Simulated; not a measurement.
## Carriers in InSb

Wanted: the gap, valleys, effective masses and constant-relaxation-time transport of InSb.

Main program and level: unnamed code; DFT r2SCAN, scalar-relativistic, plane waves, PAW; PAW set soft_1.

**1. The starting structure**

The structure is cubic, space group F-43m (No. 216). The conventional cell has a = 6.479 Å, b = 6.479 Å, c = 6.479 Å, α = 90.00°, β = 90.00°, γ = 90.00°. Nearest to Sb lie 4 In at 2.81 Å. Nearest to In lie 4 Sb at 2.81 Å. Farther neighbours are not listed.

**2. A first look on a coarse mesh**

A coarse mesh with broad smearing shows cheaply whether there is a gap and how far the cell is from rest. The later settings follow from it.

Contents of input.yaml:

```yaml
crystal:
  lattice:
    - [0.0, 3.2395, 3.2395]
    - [3.2395, 0.0, 3.2395]
    - [3.2395, 3.2395, 0.0]
  atoms:
    - { symbol: Sb, position: [0.0, 0.0, 0.0] }
    - { symbol: In, position: [0.25, 0.25, 0.25] }
kpoints:
  mp_grid: { grid: [6, 6, 6] }
hamiltonian:
  xc: r2scan
  pseudopotentials: { kind: paw, paw: { folder: soft_1 } }
scf:
  occupations: { method: gaussian, width: 0.1 }
output:
  forces: true
  stress: true
  eigenvalues: true
```

Command:

```console
> dft run input.yaml --threads 4 --pin off --max-ram 9216MiB --backend cpu --events-out ev --progress --plain --runs-dir out
```

Numbers of over 12 decimals in the logs are rounded to 6 here.

The program printed:

```text
Engine: dft, x86_64-unknown-linux-gnu
Pseudopotentials: kind: paw
Pseudopotential: Sb, paw, valence charge 15, recommended cutoff 500 eV (meta_gga), soft_1/Sb.paw
Pseudopotential: In, paw, valence charge 13, recommended cutoff 500 eV (meta_gga), soft_1/In.paw
Functional definition: r2SCAN
  parameter k0 = 0.174
  parameter k1 = 0.065
  parameter a1 = 4.9479
  exchange = r2scan_x(k0 = k0, k1 = k1, a1 = a1)
  correlation = r2scan_c
Crystal: 2 atoms, lattice volume = 67.993 Å³
Basis set: ecut = 500 eV, 1759 PW (Γ), exchange–correlation on 144×144×144 points (64 copies of the dense FFT grid, shifted against one another)
Bands: 18, of which v1, the nominal top of the filled ones, is band 14 counted from 1 (13 counted from 0)
Symmetry: 24 space group operations
Space group: F-43m (ITA 216), of the structure as read, at distance tolerance 4.1e-5 Å
k-points: 16 of 216 (time reversal used)
Non-local potential: Sb, projectors of the file, l = 0: 2, l = 1: 2, l = 2: 2, l = 3: 1
Non-local potential: In, projectors of the file, l = 0: 2, l = 1: 2, l = 2: 2, l = 3: 1
PAW form: soft (Blöchl's): semilocal exchange-correlation on the pseudo side does not see the compensation charge
PAW frozen core: Sb, regenerated for the run's functional (the file was generated under x = pbe(κ = 0.804, μ = 0.219515), c = pbe(β = 0.066725))
PAW frozen core: In, regenerated for the run's functional (the file was generated under x = pbe(κ = 0.804, μ = 0.219515), c = pbe(β = 0.066725))
PAW one-centre angular grid: Sb, 590 points (default); XC on 160 Gauss nodes
PAW one-centre angular grid: In, 590 points (default); XC on 160 Gauss nodes
Initial density: superposition of atomic densities (chi_scale 0.1, normalization cell, long waves kept (reshape's long-wave potential 0.00 eV rms))
Initial wavefunctions: pseudopotential atomic-orbital guess
Functional: x = r2scan, c = r2scan; τ floored in thin density (d = 2e-4 eV/Å³)
iter 1 solved again at ethr=1.11e-3 eV; its pass at ethr=3.10e-3 eV (dr2=3.12e-1 eV) is discarded
SCF iter   1: F=—  HF=-12111.447824 eV  |F-HF|=—  |Δ(HF+E_count)|=         —  Δρ=2.44e-2  dr2=3.13e-1  dr2_τ=1.13e-2  ethr=1.11e-3  ⟨swp⟩=1.0  Hψ=2052  notcnv=0
preconditioner: auto → none  [insulator: Δε(μ)=0.728 eV  Ē_g=14.819 eV  σ=0.100 eV  W_gap=0.69  n_scr=14 (ndim 8)  ℏωp=19.1 eV  f_vac=0.014  D(μ)=0.17/eV (n_scr^D=0)  ε∞_Penn≈2.7]
SCF iter   2: F=—  HF=-12111.519072 eV  |F-HF|=—  |Δ(HF+E_count)|=   7.12e-2  Δρ=1.24e-2  dr2=7.14e-2  dr2_τ=1.01e-3  ethr=1.11e-3  ⟨swp⟩=2.1  Hψ=357  notcnv=0
SCF iter   3: F=—  HF=-12111.540260 eV  |F-HF|=—  |Δ(HF+E_count)|=   2.12e-2  Δρ=1.44e-3  dr2=2.02e-3  dr2_τ=1.99e-5  ethr=2.55e-4  ⟨swp⟩=2.2  Hψ=453  notcnv=0
SCF iter   4: F=—  HF=-12111.539917 eV  |F-HF|=—  |Δ(HF+E_count)|=   3.44e-4  Δρ=5.73e-4  dr2=1.82e-4  dr2_τ=3.76e-6  ethr=7.21e-6  ⟨swp⟩=2.2  Hψ=520  notcnv=0
SCF iter   5: F=—  HF=-12111.539869 eV  |F-HF|=—  |Δ(HF+E_count)|=   4.79e-5  Δρ=1.61e-4  dr2=1.05e-5  dr2_τ=1.27e-7  ethr=6.48e-7  ⟨swp⟩=2.2  Hψ=527  notcnv=0
SCF iter   6: F=—  HF=-12111.539877 eV  |F-HF|=—  |Δ(HF+E_count)|=   8.11e-6  Δρ=4.39e-5  dr2=6.19e-7  dr2_τ=1.17e-8  ethr=3.75e-8  ⟨swp⟩=2.0  Hψ=432  notcnv=0
SCF iter   7: F=-12111.539877 eV  HF=-12111.539877 eV  |F-HF|=5.45e-9  |Δ(HF+E_count)|=   4.09e-7  Δρ=4.84e-6  dr2=1.29e-8  dr2_τ=6.96e-10  ethr=3.57e-10  ⟨swp⟩=7.1  Hψ=1619  notcnv=0
SCF 1 converged in 7 iterations: F = -12111.539877 eV  dr2 = 1.29e-8
  greatest PAW one-centre occupation: 0.994 electrons in one spin orbital (limit 2), on the Sb atom at site 0 (counted from 0), in its partial waves of l = 2
SCF converged after 7 iterations
Free energy (F): -12111.539877 eV
Harris-Foulkes:  -12111.539877 eV  (|F-HF|=5.45e-9)
Internal energy: -12111.539663 eV  (E = F + TS)
E sigma→0 (E₀):  -12111.539770 eV
Entropy (-TS):   -0.000214 eV (-0.107 meV/atom)
Fermi energy:    7.467274 eV
--- Per-component energies (eV) ---
  E_band       = -275.334331
  E_kinetic    = 381.603864
  E_local      = -3126.082087  (includes V_loc(G=0)·N_el)
  E_nonlocal   = 718.655766
  E_hartree    = 1294.411907
  E_xc         = -221.572155
  E_vxc        = -189.015333  (∫ρ·V_xc dr)
  E_paw        = -8805.066761  (= ΣΔE_a)
  E_vpaw       = -661.516499  (= ΣTr[D̂ρ^β])
  E_aug_tail   = -0.000037  (compensation charges beyond the density's cutoff)
  E_vtau       = 12.192403  (kinetic-family band-sum trace: ∫τ·v_τ [+ j·A + Jᵃ·Aᵃ] dr)
  E_ewald      = -2354.961767
  E_core_change = 1.471607  (= ΣΔE_core)
  E_smearing   = -0.000214  (= −TS)
  E_closure    = -0.000000  (closes the sum)
  Σ components = -12111.539877   (vs F -12111.539877, Δ=0.00e0)
--- Forces (eV/Å), atoms counted from 1 ---
  atom   1  Sb     0.00000000    -0.00000000    -0.00000000
  atom   2  In    -0.00000000     0.00000000     0.00000000
  max |Σ_I F_I| component: 1.85e-17 eV/Å
--- Stress (GPa, compression-positive) ---
        1.695171      -0.000000      -0.000000
       -0.000000       1.695171       0.000000
       -0.000000       0.000000       1.695171
  P = ⅓ Tr σ = 1.6952 GPa (16.952 kbar)
--- Band table (eV; the first three rows and the last of 16) ---
  k-point 0: bands = [... 10 lower, -3.7876, 7.3299, 7.3299, 7.3299, 7.5676, 10.5567, 10.5567, 10.5567]
  k-point 1: bands = [... 10 lower, -3.5243, 4.9106, 6.9842, 6.9842, 8.6246, 11.0299, 11.0299, 11.3986]
  k-point 2: bands = [... 10 lower, -2.8419, 2.6259, 6.4830, 6.4830, 8.3346, 11.4493, 11.4493, 13.5638]
  k-point 15: bands = [... 10 lower, -1.6638, 1.3592, 4.5021, 4.6103, 10.2949, 10.3452, 13.4667, 13.6915]
```

Wall time 3.6 s (4 threads of Intel Xeon at 2.50GHz (Skylake/Cascade Lake), shared host); peak memory 0.55 GiB; 11 s of CPU time.

This step gave:

- free energy: -12111.5399 eV
- energy at zero smearing: -12111.5398 eV
- pressure: 1.695 GPa
- energy per atom: -6055.7699 eV
- volume per atom: 34.00 Å³/atom
- VBM k: 0, 0, 0
- CBM k: 0, 0, 0
- gap on the ground-state mesh: 0.2378 eV
- direct gap on the ground-state mesh: 0.2378 eV

The cell starts compressed (1.7 GPa), and the mesh shows a gap of 0.24 eV.

**3. Relaxing the structure, k-mesh 8×8×8, smearing width 0.01 eV**

Gaps and masses hang on the geometry, which is therefore relaxed at this level first.

input.yaml, the sections that differ from step 2:

```yaml
kpoints:
  mp_grid: { grid: [8, 8, 8] }
scf:
  occupations: { method: gaussian, width: 0.01 }
relax:
  adjacent_minimum: "off"
  f_tol: 0.005
  max_steps: 80
  cell: { stress_tol: 0.05 }
# crystal, hamiltonian, output: as in step 2
```

The program printed:

```text
[...]
Crystal: 2 atoms, lattice volume = 67.993 Å³
Basis set: ecut = 500 eV, 1759 PW (Γ), exchange–correlation on 144×144×144 points (64 copies of the dense FFT grid, shifted against one another)
Bands: 18, of which v1, the nominal top of the filled ones, is band 14 counted from 1 (13 counted from 0)
Symmetry: 24 space group operations
[...]
k-points: 29 of 512 (time reversal used)
[...]
SCF iter   7: F=-12111.555968 eV  HF=-12111.555968 eV  |F-HF|=4.55e-9  |Δ(HF+E_count)|=   3.41e-7  Δρ=5.00e-6  dr2=1.41e-8  dr2_τ=7.51e-10  ethr=3.57e-10  ⟨swp⟩=6.9  Hψ=2758  notcnv=0
SCF 1 converged in 7 iterations: F = -12111.555968 eV  dr2 = 1.41e-8
[...]
relax step   1: F+E_penalty+E_count = -12111.55596816 eV  Δ(F+E_penalty+E_count) = +0.000e0 eV  max|allowed force component| = 1.943e-16 eV/Å  Δτ_max = 0.0000 Å  P = +1.690 GPa  Ω = 67.993 Å³  (7 SCF iters, dr2 threshold 1.00e-7 eV, accepted)
Crystal: 2 atoms, lattice volume = 72.153 Å³
Basis set: ecut = 500 eV, 1837 PW (Γ), exchange–correlation on 144×144×144 points (64 copies of the dense FFT grid, shifted against one another)
[...]
SCF iter   7: F=-12111.563348 eV  HF=-12111.563348 eV  |F-HF|=1.74e-8  |Δ(HF+E_count)|=   8.26e-8  Δρ=8.38e-6  dr2=6.96e-8  dr2_τ=3.64e-10  ethr=7.14e-10  ⟨swp⟩=6.0  Hψ=2379  notcnv=0
SCF 2 converged in 7 iterations: F = -12111.563348 eV  dr2 = 6.96e-8
relax step   2: F+E_penalty+E_count = -12111.56334827 eV  Δ(F+E_penalty+E_count) = -7.380e-3 eV  max|allowed force component| = 5.551e-17 eV/Å  Δτ_max = 0.0000 Å  P = -0.939 GPa  Ω = 72.153 Å³  energy of the carried Pulay correction = -2.180e-4 eV  (7 SCF iters, dr2 threshold 2.00e-7 eV, accepted)
Crystal: 2 atoms, lattice volume = 70.610 Å³
Basis set: ecut = 500 eV, 1807 PW (Γ), exchange–correlation on 144×144×144 points (64 copies of the dense FFT grid, shifted against one another)
[...]
SCF iter   6: F=-12111.568292 eV  HF=-12111.568292 eV  |F-HF|=1.83e-8  |Δ(HF+E_count)|=   2.21e-7  Δρ=7.55e-6  dr2=5.57e-8  dr2_τ=2.82e-10  ethr=7.14e-10  ⟨swp⟩=4.4  Hψ=2219  notcnv=0
SCF 3 converged in 6 iterations: F = -12111.568292 eV  dr2 = 5.57e-8
relax step   3: F+E_penalty+E_count = -12111.56829178 eV  Δ(F+E_penalty+E_count) = -4.944e-3 eV  max|allowed force component| = 5.320e-17 eV/Å  Δτ_max = 0.0000 Å  P = -0.078 GPa  Ω = 70.610 Å³  energy of the carried Pulay correction = -1.386e-4 eV  (6 SCF iters, dr2 threshold 2.00e-7 eV, accepted)
[...]
relax step   4: F+E_penalty+E_count = -12111.56833750 eV  Δ(F+E_penalty+E_count) = -4.572e-5 eV  max|allowed force component| = 8.442e-17 eV/Å  Δτ_max = 0.0000 Å  P = -0.010 GPa  Ω = 70.473 Å³  energy of the carried Pulay correction = -1.315e-4 eV  (5 SCF iters, dr2 threshold 1.53e-8 eV, accepted)
[...]
SCF iter   6: F=-12111.568482 eV  HF=-12111.568482 eV  |F-HF|=1.82e-12  |Δ(HF+E_count)|=  4.04e-10  Δρ=6.66e-8  dr2=1.55e-12  dr2_τ=9.24e-14  ethr=1.00e-12  ⟨swp⟩=6.7  Hψ=2497  notcnv=0
SCF 5 converged in 6 iterations: F = -12111.568482 eV  dr2 = 1.55e-12
relax step   5: F+E_penalty+E_count = -12111.56848187 eV  Δ(F+E_penalty+E_count) = -1.444e-4 eV  max|allowed force component| = 8.674e-17 eV/Å  Δτ_max = 0.0000 Å  P = -0.009 GPa  Ω = 70.473 Å³  stress off target by 8.69e-3 GPa  SCF on the basis re-selected at this cell (its energy is not comparable with the rows above)  (6 SCF iters)
basis re-selected at this cell: Δ(F+E_penalty+E_count) = -1.444e-4 eV, ΔP = +0.002 GPa vs the last step (what re-selecting the basis moved, of the pressure what is left beyond the Pulay correction that the steps carried, after the strain that the cell walked since its last selection, with what the two solves' SCF thresholds leave and, on support functions, any second-order correction that the steps lacked; it is no m [...]
SCF converged after 6 iterations
Free energy (F): -12111.568482 eV
[...]
Internal energy: -12111.568469 eV  (E = F + TS)
E sigma→0 (E₀):  -12111.568475 eV
Entropy (-TS):   -0.000013 eV (-0.007 meV/atom)
Fermi energy:    6.879866 eV
[...]
--- Stress (GPa, compression-positive) ---
       -0.008695       0.000000       0.000000
        0.000000      -0.008695       0.000000
        0.000000       0.000000      -0.008695
  P = ⅓ Tr σ = -0.0087 GPa (-0.087 kbar)
--- Band table (eV; the first three rows and the last of 29) ---
  k-point 0: bands = [... 10 lower, -4.0188, 6.8677, 6.8677, 6.8677, 6.8879, 10.1012, 10.1012, 10.1012]
  k-point 1: bands = [... 10 lower, -3.8768, 5.0747, 6.6672, 6.6672, 7.9787, 10.3860, 10.3860, 10.4766]
  k-point 2: bands = [... 10 lower, -3.4794, 3.2853, 6.2853, 6.2853, 7.9592, 10.8420, 10.8420, 11.8876]
  k-point 28: bands = [... 10 lower, -2.0287, 1.0781, 4.0553, 4.1980, 10.5724, 11.1148, 11.4529, 12.1646]
--- Relaxed structure (4 steps of the walk, 4 accepted, 1 SCFs on fresh bases) ---
  F+E_penalty+E_count = -12111.56848187 eV   max|allowed force component| = 8.674e-17 eV/Å   (the final SCF, on the basis selected at the relaxed cell)
  cell:  # Å, volume = 70.4729 Å³
    - [0, 3.278416, 3.278416]
    - [3.278416, 0, 3.278416]
    - [3.278416, 3.278416, 0]
  atoms:
    - { symbol: Sb, position: [0, 0, 0] }
    - { symbol: In, position: [0.250000, 0.250000, 0.250000] }
```

It took 29 s on 4 threads; peak memory 0.61 GiB.

Relaxation path:

| step | energy less that of the first step (eV) | largest force component (eV/Å) | pressure (GPa) | volume (Å³) |
| --- | --- | --- | --- | --- |
| 1 | 0.0000 | 0.0000 | 1.69 | 67.99 |
| 2 | -0.0074 | 0.0000 | -0.94 | 72.15 |
| 3 | -0.0123 | 0.0000 | -0.08 | 70.61 |
| 4 | -0.0124 | 0.0000 | -0.01 | 70.47 |
| 5* | -0.0125 | 0.0000 | -0.01 | 70.47 |

Relaxation steps marked * repeat the geometry before them on a plane-wave basis chosen anew for their cell, so energy and pressure can jump there.

Forces are held to the 24 operations that the run works with; a distortion that breaks them can't arise in this run.

| conventional cell, symmetrised | before | after | change |
| --- | --- | --- | --- |
| a (Å) | 6.479 | 6.557 | +1.2 % |
| b (Å) | 6.479 | 6.557 | +1.2 % |
| c (Å) | 6.479 | 6.557 | +1.2 % |
| volume (Å³/atom) | 34.00 | 35.24 | +3.6 % |

The relaxed structure:

```xyz
2
Lattice="0.0000 3.2784 3.2784 3.2784 0.0000 3.2784 3.2784 3.2784 0.0000" Properties=species:S:1:pos:R:3 pbc="T T T"
Sb    0.0000    0.0000    0.0000
In    1.6392    1.6392    1.6392
```

This step gave:

```yaml
free_energy: -12111.5685 eV
pressure: -0.008695 GPa
energy_per_atom: -6055.7842 eV
volume_per_atom: 35.24 Å³/atom
gap_on_the_ground_state_mesh: 0.02023 eV
direct_gap_on_the_ground_state_mesh: 0.02023 eV
```

The relaxation ends with a pressure of -0.01 GPa.

**4. Relaxation, k-mesh 12×12×12, smearing width 0.1 eV**

This relaxation starts from the cell in which the run before ended, with a plane-wave basis chosen for that cell.

input.yaml, the sections that differ from step 3:

```yaml
crystal:
  lattice:
    - [0.0, 3.2784156042, 3.2784156042]
    - [3.2784156042, 0.0, 3.2784156042]
    - [3.2784156042, 3.2784156042, 0.0]
  atoms:
    - { symbol: Sb, position: [0.0, 0.0, 0.0] }
    - { symbol: In, position: [0.25, 0.25, 0.25] }
kpoints:
  mp_grid: { grid: [12, 12, 12] }
scf:
  occupations: { method: gaussian, width: 0.1 }
# hamiltonian, output, relax: as in step 3
```

The program printed:

```text
[...]
Crystal: 2 atoms, lattice volume = 70.473 Å³
Basis set: ecut = 500 eV, 1807 PW (Γ), exchange–correlation on 144×144×144 points (64 copies of the dense FFT grid, shifted against one another)
Bands: 18, of which v1, the nominal top of the filled ones, is band 14 counted from 1 (13 counted from 0)
Symmetry: 24 space group operations
[...]
k-point 71: bands = [... 10 lower, -2.0312, 1.0775, 4.0541, 4.1969, 10.5713, 11.1142, 11.4523, 12.1641]
--- Relaxed structure (1 steps of the walk, 1 accepted, 1 SCFs on fresh bases) ---
[...]
cell:  # Å, volume = 70.4729 Å³
    - [0.0, 3.2784156042, 3.2784156042]
    - [3.2784156042, 0.0, 3.2784156042]
    - [3.2784156042, 3.2784156042, 0.0]
  atoms:
    - { symbol: Sb, position: [0.0, 0.0, 0.0] }
    - { symbol: In, position: [0.25, 0.25, 0.25] }
[key lines of the parts left out:]
SCF converged after 4 iterations
Free energy (F): -12111.572750 eV
Fermi energy:    6.933929 eV
P = ⅓ Tr σ = 0.0131 GPa (0.131 kbar)
```

It took 20 s on 4 threads; peak memory 0.68 GiB.

Little changed from the start: no atom moved by 0.005 Å and no cell edge by 0.1 %.

Numbers from this step:

```
free energy                  : -12111.5727 eV
energy at zero smearing      : -12111.5727 eV
pressure                     : 0.01315 GPa
energy per atom              : -6055.7863 eV
gap on the ground-state mesh : 0.02059 eV, by band count; the smearing spans it, so the run counts as metallic
```

Between step 3 and this run (k-mesh 12×12×12 and smearing width 0.1 eV) the value for the gap on the ground-state mesh moves from 0.0202 eV to 0.0206 eV.

**5. Tighter thresholds**

The runs that follow take small differences, which need a base closer to rest than an ordinary relaxation gives.

input.yaml, the sections that differ from step 4:

```yaml
scf:
  occupations: { method: fermi_dirac, width: 0.025 }
relax:
  adjacent_minimum: "off"
  f_tol: 0.001
  max_steps: 60
  cell: { stress_tol: 0.01 }
# crystal, kpoints, hamiltonian, output: as in step 4
```

The program printed:

```text
[...]
Crystal: 2 atoms, lattice volume = 70.473 Å³
Basis set: ecut = 500 eV, 1807 PW (Γ), exchange–correlation on 144×144×144 points (64 copies of the dense FFT grid, shifted against one another)
Bands: 18, of which v1, the nominal top of the filled ones, is band 14 counted from 1 (13 counted from 0)
Symmetry: 24 space group operations
[...]
k-point 71: bands = [... 10 lower, -2.0354, 1.0739, 4.0506, 4.1934, 10.5645, 11.1088, 11.4460, 12.1587]
--- Relaxed structure (2 steps of the walk, 2 accepted, 1 SCFs on fresh bases) ---
[...]
cell:  # Å, volume = 70.5026 Å³
    - [0, 3.278876, 3.278876]
    - [3.278876, 0, 3.278876]
    - [3.278876, 3.278876, 0]
  atoms:
    - { symbol: Sb, position: [0, 0, 0] }
    - { symbol: In, position: [0.25, 0.25, 0.25] }
[key lines of the parts left out:]
SCF converged after 5 iterations
Free energy (F): -12111.572707 eV
Fermi energy:    6.897514 eV
P = ⅓ Tr σ = -0.0064 GPa (-0.064 kbar)
```

The job ended after 35 s (4 threads; peak memory 0.68 GiB).

Little changed from the start: no atom moved by 0.005 Å and no cell edge by 0.1 %.

This step gave:

```
pressure                     : -0.006390 GPa
volume per atom              : 35.25 Å³/atom
gap on the ground-state mesh : 0.01805 eV, by band count; the smearing spans it, so the run counts as metallic
```

[end of part 1 of 2]

[Launcher and loader lines and one remark on files are left out of these logs.]

[Logs are printed without paths, hosts, clocks, repeated set-up lines and the standing remarks that a program may print on its own settings, such as how far it seeks lower states.]

[Hosts, paths, dates, database ids (printed as entryN), source tags and the programs' standing remarks are cut or masked in the printed files.]
